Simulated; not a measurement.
Entries from a set of simulations; values are calculated unless marked as measured.

```
! title: Stretching the Ni chain started as a zigzag
! method: DFT PBE, plane waves, PAW; relaxation at a fixed period (and 2 further levels or steps)
! program: unnamed code
! settings of one run: stretch 1.3, cutoff 420 eV, 1×1×27 k-mesh, Fermi-Dirac occupations, smearing width 0.05 eV, collinear spin, starting moments 0.95 0.95 μB
! cost: 19 runs, 14 min in all on 4 threads of Arm Neoverse V1, shared host (the runs of this entry)
! notes: The run is spin-polarised, with a total moment of 1.83 μB a cell (absolute 2.01). Values taken over the cell’s volume include its vacuum. No search over magnetic orders was made; another may lie lower.
! relaxed cell length: 2.308 Å
! conductance at period × 0.88: 4.59 G₀
! conductance at period × 1.0: 4.19 G₀
! conductance at period × 1.13: 2.82 G₀
! conductance at period × 1.3: 1.81 G₀
! absolute moment at period × 0.88: 1.87 μB
! absolute moment at period × 1.0: 2.02 μB
! absolute moment at period × 1.3: 2.03 μB
CELL_PARAMETERS angstrom
9.00000 0.00000 0.00000
0.00000 7.50000 0.00000
0.00000 0.00000 2.99978
ATOMIC_POSITIONS crystal
Ni 0.40958 0.50000 0.00000
Ni 0.59042 0.50000 0.50000
```

[Logs are printed without paths, hosts, clocks, repeated set-up lines and the standing remarks that a program may print on its own settings, such as how far it seeks lower states.]

[Hosts, paths, dates, database ids (printed as entryN), source tags and the programs' standing remarks are cut or masked in the printed files.]
